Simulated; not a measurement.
Entries from a set of simulations; values are calculated unless marked as measured.

Lattice dynamics of BaAlPb (built on the sites of a database entry of BaAlGe). The structure is hexagonal, space group P-6m2 (No. 187). Conventional cell: a = 4.722 Å, b = 4.722 Å, c = 5.046 Å, α = 90.00°, β = 90.00°, γ = 120.00°. Nearest to Ba lie 6 Pb at 3.71 Å and 6 Al at 3.71 Å. Al has 3 Pb at 2.73 Å and 6 Ba at 3.71 Å nearest. Nearest to Pb lie 3 Al at 2.73 Å and 6 Ba at 3.71 Å. Farther neighbours are not listed. The calculation used DFT PBEsol, scalar-relativistic, plane waves, PAW, with cutoff 420 eV, 10×10×8 k-mesh, 2×2×2 q-mesh, Methfessel-Paxton occupations, smearing width 0.15 eV in one of its runs. The space group after relaxation (within 0.01 Å) is P-6m2. The volume per atom is 32.5 Å³, the electronic character is no gap on this mesh and the highest optical mode at the zone centre (no LO-TO term) is 277 cm⁻¹. The lowest optical zone-centre mode is -71.1 cm⁻¹ and the lowest mode on the q mesh (acoustic modes at Γ apart) is -93.7 cm⁻¹. The highest frequency on the path or at a solved wavevector is 277 cm⁻¹. For “imaginary modes on the 2×2×2 q mesh” the answer is yes. It took 4 runs, 97 s in all on 8 threads of Intel Xeon 6975P-C (Granite Rapids), shared host (the runs of this entry). Modes are clearly imaginary (beyond 10i cm⁻¹) at 4 of the 4 irreducible wavevectors, most at q = (0, -0.5, -0.5) (93.7i cm⁻¹), so this structure is not a minimum of the energy. The optical modes at Γ span -71 to 277 cm⁻¹ (negative means imaginary). The structure was built from a prototype and need not be the compound's stable phase. The program's warnings: vibrations at or below zero. With no gap, or one that is small against the smearing, the frequencies hang on the k mesh and the smearing, most of all near Kohn anomalies. The phonon runs are without spin polarisation, although the cell has an odd electron count. Spin-orbit coupling is left out, which can matter for the heavy elements here. The starting cell was built on a prototype and not taken from a measurement, so the phase need not exist. These are harmonic frequencies at zero temperature: anharmonic shifts, linewidths and thermal expansion are left out.

[Hosts, paths, dates, database ids (printed as entryN), source tags and the programs' standing remarks are cut or masked in the printed files.]
